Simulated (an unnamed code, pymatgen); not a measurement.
**Simulating diffraction from Ta3PtC**

Aim: the powder lines of Ta3PtC, from the structure by a short script. The structure is made up (other elements in a known structure type) and was relaxed with DFT (r2SCAN) in that symmetry; it need not be stable.

Library: pymatgen 2026.9.24; kinematic powder neutron diffraction, constant wavelength, bound coherent scattering lengths of natural elements, Lorentz factor 1/(sin² θ cos θ), nuclear scattering alone.

## Run 1: neutrons of λ = 1.1545 Å

File run.py:

```python
from pymatgen.analysis.diffraction.neutron import NDCalculator
from pymatgen.core import Lattice, Structure

s = Structure.from_spacegroup(
    "Pm-3m", Lattice.cubic(4.23436),
    ["Pt", "Ta", "C"],
    [[0, 0, 0],
     [0.5, 0.5, 0],
     [0.5, 0.5, 0.5]], tol=1e-3)
print(s.composition.formula, "|", len(s), "sites | density %.3f g/cm^3" % s.density)
calc = NDCalculator(wavelength=1.1545)
pat = calc.get_pattern(s, two_theta_range=(0, 80))
rows = sorted(zip(pat.y, pat.x, pat.d_hkls, pat.hkls), key=lambda r: -r[0])[:25]
print("the strongest lines\n     I   2theta       d  hkl")
for i, tt, d, hkls in rows:
    print("%6.1f %8.3f %7.4f  " % (i, tt, d) + " ".join("(" + " ".join(map(str, h["hkl"])) + ")x%d" % h["multiplicity"] for h in hkls))
```

```console
$ python run.py
```

```text
Ta3 Pt1 C1 | 5 sites | density 16.403 g/cm^3
the strongest lines
     I   2theta       d  hkl
 100.0   45.360  1.4971  (2 2 0)x12
  95.9   31.644  2.1172  (2 0 0)x6
  93.1   75.131  0.9468  (4 2 0)x24
  69.3   27.316  2.4447  (1 1 1)x8
  61.7   53.762  1.2767  (3 1 1)x24
  46.5   56.360  1.2224  (2 2 2)x8
  39.6   72.915  0.9714  (3 3 1)x24
  27.5   66.090  1.0586  (4 0 0)x6
  24.0   22.232  2.9941  (1 1 0)x12
  16.6   39.015  1.7287  (2 1 1)x24
  15.6   61.339  1.1317  (3 2 1)x48
  10.4   51.075  1.3390  (3 1 0)x24
   9.6   70.673  0.9980  (4 1 1)x24 (3 3 0)x12
   5.6   79.497  0.9028  (3 3 2)x24
   4.3   15.671  4.2344  (1 0 0)x6
   3.5   35.496  1.8937  (2 1 0)x24
   2.6   48.281  1.4115  (3 0 0)x6 (2 2 1)x24
   2.4   68.400  1.0270  (3 2 2)x24 (4 1 0)x24
   2.1   77.323  0.9240  (4 2 1)x48
   1.5   58.882  1.1744  (3 2 0)x24
```

Time and hardware: 1.3 s on 4 threads of Arm Neoverse V2, on a shared host, peak memory 0.16 GiB.

20 lines are printed; the strongest is 220 at 45.36° (d = 1.497 Å).

**Reading.** The cell of run 1 is cubic, Pm-3m. In the true structure no condition holds for general hkl: the lattice is primitive. The space group sets no further condition on zones or rows. Absences alone leave P23, Pm-3, P432, P-43m and Pm-3m; intensities must choose among them.

[Logs are printed without paths, hosts, clocks, repeated set-up lines and the standing remarks that a program may print on its own settings, such as how far it seeks lower states.]

[A formula made up here can match a known compound.]
